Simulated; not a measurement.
armchair GaN nanoribbon (N = 7, H edges): electronic bands.

Computed with an electronic-structure code: DFT PBE, plane waves, PAW; channels and complex bands of a perfect wire. Run with cutoff 420 eV, 1×1×15 k-mesh, Fermi-Dirac occupations, smearing width 0.05 eV. The program's warnings: xc potential rough in thin density.

The electronic bands at the labelled points (eV, zero at the Fermi level):

| point | band 62 | band 63 | band 64 | band 65 | band 66 | band 67 | band 68 | band 69 |
| --- | --- | --- | --- | --- | --- | --- | --- | --- |
| Γ | -1.73 | -1.54 | -1.37 | -1.34 | 1.29 | 2.33 | 3.18 | 3.21 |
| halfway | -1.97 | -1.74 | -1.67 | -1.50 | 1.83 | 2.52 | 3.16 | 3.17 |
| Z | -2.38 | -1.96 | -1.87 | -1.66 | 2.83 | 2.88 | 3.06 | 3.11 |

**Question.** Read off the main features.

The 130 valence electrons fill 65 bands exactly, which allows a gap. The path shows a direct gap of 2.62 eV (valence top at Γ, conduction bottom at Γ).

Measured cost: 9.3 min on 8 threads of Arm Neoverse V2, shared host (SCF, transmission, bands and DOS, PBE, Ga7H4N7, 18 atoms, k-mesh 1×1×15, cutoff 420 eV).

[Hosts, paths, dates, database ids (printed as entryN), source tags and the programs' standing remarks are cut or masked in the printed files.]
